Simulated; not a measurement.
# What other settings do to the phonons of LaScSeO2 (built on the sites of a database entry of La2SeO2), part 3 of 3

Aim: a phonon run on LaScSeO2 (built on the sites of a database entry of La2SeO2) at the usual settings, then tests of other inputs against it.

DFT PBEsol, scalar-relativistic, plane waves, PAW.

So far, highest frequency on the path or at a solved wavevector (cm⁻¹): step 3 (response at finite wavevector) 596.

The structure was built from a prototype and need not be the compound's stable phase.

### 5. Test: Methfessel-Paxton smearing 0.05 eV

The change under test: Methfessel-Paxton smearing 0.05 eV. Smearing changes how the states near the Fermi level or the gap screen a displacement. Against the base run the input also has a 2×2×2 q mesh, no typed dielectric and Born tensors and a 10×10×4 k mesh.

input.yaml reads:

```yaml
crystal:
  lattice:
    - [3.8458444813, 0.0, 0.0]
    - [-1.9229222406, 3.3305990198, 0.0]
    - [0.0, 0.0, 6.68445211]
  atoms:
    - { symbol: La, position: [0.3333333333, 0.6666666667, 0.2868070165] }
    - { symbol: Sc, position: [0.6666666667, 0.3333333333, 0.7041988796] }
    - { symbol: Se, position: [0.0, 0.0, -0.0278267783] }
    - { symbol: O, position: [0.3333333333, 0.6666666667, 0.6401389481] }
    - { symbol: O, position: [0.6666666667, 0.3333333333, 0.3966819341] }
kpoints:
  mp_grid: { grid: [10, 10, 4] }
hamiltonian:
  xc: pbesol
scf:
  occupations: { method: methfessel_paxton, width: 0.05 }
output:
  eigenvalues: true
phonons:
  method: dfpt
  qmesh: [2, 2, 2]
  temperatures: { t_max: 1000, t_step: 50 }
  qpath:
    path:
      - [[0.0, 0.0, 0.0], [0.5, 0.0, 0.0], [0.33333333, 0.33333333, 0.0], [0.0, 0.0, 0.0], [0.0, 0.0, 0.5], [0.5, 0.0, 0.5], [0.33333333, 0.33333333, 0.5], [0.0, 0.0, 0.5]]
      - [[0.5, 0.0, 0.5], [0.5, 0.0, 0.0]]
      - [[0.33333333, 0.33333333, 0.5], [0.33333333, 0.33333333, 0.0]]
    npoints: 10
```

Run with:

```console
$ dft run input.yaml --threads 8 --pin off --max-ram 14336MiB --backend cpu --events-out ev --progress --plain --runs-dir out
```

Numbers of over 12 decimals in the logs are rounded to 6 here.

What it wrote:

```text
[...]
Crystal: 5 atoms, lattice volume = 85.621 Å³
Basis set: ecut = 420 eV, 1643 PW (Γ), exchange–correlation on 54×54×90 points (8 copies of the dense FFT grid, shifted against one another)
Bands: 30, of which v1, the nominal top of the filled ones, is band 25 counted from 1 (24 counted from 0)
Symmetry: 6 space group operations
k-points: 50 of 400 (time reversal used)
[...]
SCF iter   1: F=—  HF=-14828.253972 eV  |F-HF|=—  |Δ(HF+E_count)|=         —  Δρ=1.21e-2  dr2=1.15e-1  ethr=1.77e-3  ⟨swp⟩=5.1  Hψ=6243  notcnv=0
[...]
SCF iter  13: F=-14828.231306 eV  HF=-14828.231306 eV  |F-HF|=3.64e-12  |Δ(HF+E_count)|=  9.09e-12  S|Δr|=    0.00e0  Δρ=4.81e-8  dr2=2.07e-12  ethr=1.00e-12  ⟨swp⟩=4.0  Hψ=6543  notcnv=0
SCF 1 converged in 13 iterations: F = -14828.231306 eV  dr2 = 2.07e-12
[...]
iter 1 solved again at ethr=6.57e-8 eV; its pass at ethr=3.10e-3 eV (dr2=3.28e-5 eV) is discarded
SCF iter   1: F=—  HF=-14828.231307 eV  |F-HF|=—  |Δ(HF+E_count)|=         —  Δρ=5.92e-7  dr2=2.76e-10  ethr=6.57e-8  ⟨swp⟩=3.7  Hψ=10544  notcnv=0
eigensolver tolerance schedule: the retry pair's looser diagonalisation over-reported the residual by 118854.81 of it (diagonalisation noise at an unbounded share of the residual, at the tolerance the schedule requests for it); recorded, not acted on — ethr = c·dr2/N_el stays at c = 1.0e-1
[...]
SCF iter   2: F=—  HF=-14828.231306 eV  |F-HF|=—  |Δ(HF+E_count)|=   5.53e-7  S|Δr|=    0.00e0  Δρ=4.90e-7  dr2=2.11e-10  ethr=1.00e-12  ⟨swp⟩=3.9  Hψ=4475  notcnv=0
[...]
SCF iter   5: F=-14828.231306 eV  HF=-14828.231306 eV  |F-HF|=1.09e-11  |Δ(HF+E_count)|=  3.64e-12  S|Δr|=    0.00e0  Δρ=9.54e-8  dr2=6.89e-12  ethr=1.00e-12  ⟨swp⟩=5.1  Hψ=3879  notcnv=0
SCF 2 converged in 5 iterations: F = -14828.231306 eV  dr2 = 6.89e-12
k-points: 117 of 400 (irreducible under 2 space group operations, time reversal used)
[...]
SCF iter   3: F=-14828.231306 eV  HF=-14828.231306 eV  |F-HF|=5.09e-11  |Δ(HF+E_count)|=  5.28e-11  Δρ=1.32e-7  dr2=1.05e-11  ethr=1.00e-12  ⟨swp⟩=3.0  Hψ=7371  notcnv=0
SCF 3 converged in 3 iterations: F = -14828.231306 eV  dr2 = 1.05e-11
[...]
Bands: 26, of which v1, the nominal top of the filled ones, is band 25 counted from 1 (24 counted from 0)
k-points: 110 of 400 (irreducible under 2 space group operations, time reversal used)
[...]
Eigensolver: Dense (110 Hₖ)
SCF iter   1: F=—  HF=-14828.215581 eV  |F-HF|=—  |Δ(HF+E_count)|=         —  Δρ=3.09e-4  dr2=1.79e-5  ethr=1.00e-1
[...]
SCF iter   4: F=-14828.215582 eV  HF=-14828.215582 eV  |F-HF|=5.58e-8  |Δ(HF+E_count)|=   2.41e-7  Δρ=1.02e-5  dr2=7.95e-8  ethr=2.08e-9
SCF 1 converged in 4 iterations: F = -14828.215582 eV  dr2 = 7.95e-8
[...]
SCF converged after 13 iterations
Stability not checked: this state was not tested for a lower state beside it, because cold or Methfessel-Paxton smearing, or corrected tetrahedra, fill the levels in a way that the test cannot read (fill_not_monotonic; see scf.lower_state_search)
Free energy (F): -14828.231306 eV
[...]
Internal energy: -14828.231306 eV  (E = F + TS)
E sigma→0 (E₀):  -14828.231306 eV
Fermi energy:    11.334945 eV
Step filling:    the computed levels leave a gap of 2.0007 eV = 40.0 smearing widths at the electron count; against every level under it full and every level over it empty, smearing changes F+E_penalty+E_count by +3.55e-175 meV and its σ→0 estimate by -7.08e-173 meV
[...]
--- Band table (eV; the first three rows and the last of 50) ---
  k-point 0: bands = [... 21 lower, 7.1261, 9.7781, 10.2332, 10.2332, 12.4278, 13.3229, 13.3229, 14.2219, ... 1 higher]
  k-point 1: bands = [... 21 lower, 7.4464, 9.3854, 10.2823, 10.2823, 12.6019, 13.3105, 13.3105, 13.8910, ... 1 higher]
  k-point 2: bands = [... 21 lower, 7.9743, 8.8280, 10.3353, 10.3353, 12.8559, 13.2755, 13.2755, 13.5749, ... 1 higher]
  k-point 49: bands = [... 21 lower, 7.7202, 8.3729, 9.1367, 9.7595, 12.7314, 13.3611, 13.8699, 14.1195, ... 1 higher]
[...]
ASR residual: 2.018e-4 → 0.000e0 eV/Å²; symmetrization residual: 1.998e-6 eV/Å²
  ASR residual per site (eV/Å²): 1.44e-5 7.99e-5 6.12e-6 6.91e-5 2.02e-4
[...]
Unit cell's response to a homogeneous field: 3 representative field directions (Σ response iterations 21)
  ε∞ (high-frequency dielectric tensor):
        6.453610    -0.000000     0.000000
       -0.000000     6.453610    -0.000000
        0.000000    -0.000000     6.636140
  ε⁰ (static dielectric tensor): not given — the deck does not say what the cell's rigid motions are, and on a molecule in a box or a wire the rigid rotations would enter the sum over the modes at Γ. For a crystal or a slab, whose only rigid motions are the translations, set phonons.rigid_motions: translations.
  Born effective charges Z* (e; rows j = field, columns β = displacement):
    site 0:
         3.92230   -0.00000    0.00000
         0.00000    3.92230   -0.00000
         0.00000   -0.00000    4.75464
    site 1:
         3.72307    0.00000    0.00000
        -0.00000    3.72307   -0.00000
         0.00000   -0.00000    4.16186
    site 2:
        -2.13167    0.00000   -0.00000
         0.00000   -2.13167    0.00000
        -0.00000    0.00000   -2.48604
    site 3:
        -2.68989    0.00000   -0.00000
        -0.00000   -2.68989    0.00000
        -0.00000    0.00000   -3.07926
    site 4:
        -2.82381   -0.00000   -0.00000
         0.00000   -2.82381    0.00000
        -0.00000    0.00000   -3.35120
  Z* charge neutrality: 3.319e-3 e pre-enforcement
  solved inside a basis spanned on the 10×10×4 k-mesh, on 10×10×4 k-points, its susceptibility summed on 12×12×6: ε∞ is read to err by 1.9e-2, Z* by 1.8e-2 e; Z* is corrected for what the basis lacks
  optical modes at Γ without the LO–TO term, one row a degenerate level:
      ω (cm⁻¹)  modes    IR ((D/Å)²/amu)
        124.62      2             0.0136
        147.65      2            14.7150
        171.78      1             7.7069
        241.05      2            35.7430
        287.23      1             0.0007
        406.46      2            15.3849
        437.48      1             7.2069
        454.04      1            29.4023
  optical modes at Γ + LO–TO along q̂ = [1.0000, 0.0000, 0.0000]:
      ω (cm⁻¹)  modes    IR ((D/Å)²/amu)
        124.62      1             0.0068
        124.64      1             0.0001
        147.65      1             7.3575
        171.78      1             7.7069
        172.07      1             0.4688
        241.05      1            17.8715
        287.23      1             0.0007
        336.14      1             6.9633
        406.46      1             7.6925
        437.48      1             7.2069
        454.04      1            29.4023
        479.18      1            25.4961
  optical modes at Γ + LO–TO along q̂ = [0.0000, 1.0000, 0.0000]:
      ω (cm⁻¹)  modes    IR ((D/Å)²/amu)
        124.62      1             0.0068
        124.64      1             0.0001
[...]
406.46      1             7.6925
        437.48      1             7.2069
        454.04      1            29.4023
        479.18      1            25.4961
  optical modes at Γ + LO–TO along q̂ = [0.0000, 0.0000, 1.0000]:
      ω (cm⁻¹)  modes    IR ((D/Å)²/amu)
        124.62      2             0.0136
        147.65      2            14.7150
        212.09      1             2.1086
        241.05      2            35.7430
        287.23      1             0.0003
        406.46      2            15.3849
        440.57      1             0.0599
        595.25      1            42.1480
--- Phonons (arbitrary-q DFPT): 4 irreducible q on the 2×2×2 mesh ---
[...]
interpolated dispersion: 94 rows × 15 modes
[...]
```

Run time: 8 min. Hardware: 8 threads of Arm Neoverse N1, shared host; peak memory 1.8 GiB.

This step gave:

```yaml
gap_on_the_k_mesh: 2.001 eV
sum_rule_residual_before_enforcement: 2.02e-4 eV/Å²
miss_of_the_charge_sum_rule: 0.003319 e
estimated_error_of_the_dielectric_tensor: 0.01926
estimated_error_of_the_born_charges: 0.01835 e
lowest_frequency_on_the_path: 0 cm⁻¹
mean_frequency: 241.1 cm⁻¹
debye_temperature_second_moment: 517 K
logarithmic_mean_frequency: 201.2 cm⁻¹
top_of_the_zone_centre_spectrum_with_the_field: 595.2 cm⁻¹
lowest_mode_on_the_q_mesh_acoustic_modes_at_gamma_apart: 43.8 cm⁻¹
zero_point_energy_per_atom: 44.85 meV
heat_capacity_at_300_k: 21.81 J/(mol atoms K)
vibrational_entropy_at_300_k: 27.54 J/(mol atoms K)
```

Frequencies (cm⁻¹) solved at each irreducible wavevector; negative means imaginary. Frequencies by wavevector, by row:

```csv
q in reciprocal lattice units,star,mode 1,mode 2,mode 3,mode 4,mode 13,mode 14,mode 15
0 0 0,1,0,0,0,124.6,406.5,437.5,454
0 0 -0.5,1,68.5,68.5,94.4,94.4,404.9,439.5,596.2
0 -0.5 0,3,43.8,102.3,103.2,115.2,411.3,454.9,516.2
0 -0.5 -0.5,3,63.1,91,91.7,126.2,410.9,460.6,507
```

Without the LO-TO term. Patterns of degenerate modes are one choice out of their space. The modes at Γ (shares of kinetic energy by element, %):

```csv
mode,frequency (cm⁻¹),symmetry,La %,Sc %,Se %,O %
1,0.0,acoustic,47,15,27,11
2,0.0,acoustic,47,15,27,11
3,0.0,acoustic,47,15,27,11
4,124.6,E,44,27,28,1
5,124.6,E,44,27,28,1
6,147.7,E,0,56,43,0
7,147.7,E,0,56,43,0
8,171.8,A1,31,2,67,0
9,241.1,E,6,1,2,92
10,241.1,E,6,1,2,92
11,287.2,A1,21,63,4,13
12,406.5,E,3,0,0,96
13,406.5,E,3,0,0,96
14,437.5,A1,0,9,1,90
15,454.0,A1,1,11,2,87
```

With Methfessel-Paxton smearing 0.05 eV the modes at Γ move by less than 0.1 cm⁻¹. The gap is many times the width, so the smearing changes the occupations by next to nothing.

### 6. What came out

```
highest optical mode at the zone centre (no LO-TO term), base                               : 454 cm⁻¹
lowest optical zone-centre mode, base                                                       : 125 cm⁻¹
highest optical mode at the zone centre (no LO-TO term), Methfessel-Paxton smearing 0.05 eV : 454 cm⁻¹
lowest optical zone-centre mode, Methfessel-Paxton smearing 0.05 eV                         : 125 cm⁻¹
```

What this shows: Of the tests that ran, the largest move (134.6 cm⁻¹) comes with a smaller cell. With a smaller cell the modes at Γ move by up to 134.6 cm⁻¹, and the result is not to be trusted. With Methfessel-Paxton smearing 0.05 eV the modes at Γ move by less than 0.1 cm⁻¹. The gap is many times the width, so the smearing changes the occupations by next to nothing. The base run itself has imaginary modes: it ran to its end, but the structure is not a minimum. The program warns that the interpolation holds no quadrupole term, so branches close to Γ can be off in this crystal. Spin-orbit coupling is left out, which can matter for the heavy elements here. The starting cell was built on a prototype and not taken from a measurement, so the phase need not exist. These are harmonic frequencies at zero temperature: anharmonic shifts, linewidths and thermal expansion are left out.

[Logs are printed without paths, hosts, clocks, repeated set-up lines and the standing remarks that a program may print on its own settings, such as how far it seeks lower states.]

[Hosts, paths, dates, database ids (printed as entryN), source tags and the programs' standing remarks are cut or masked in the printed files.]
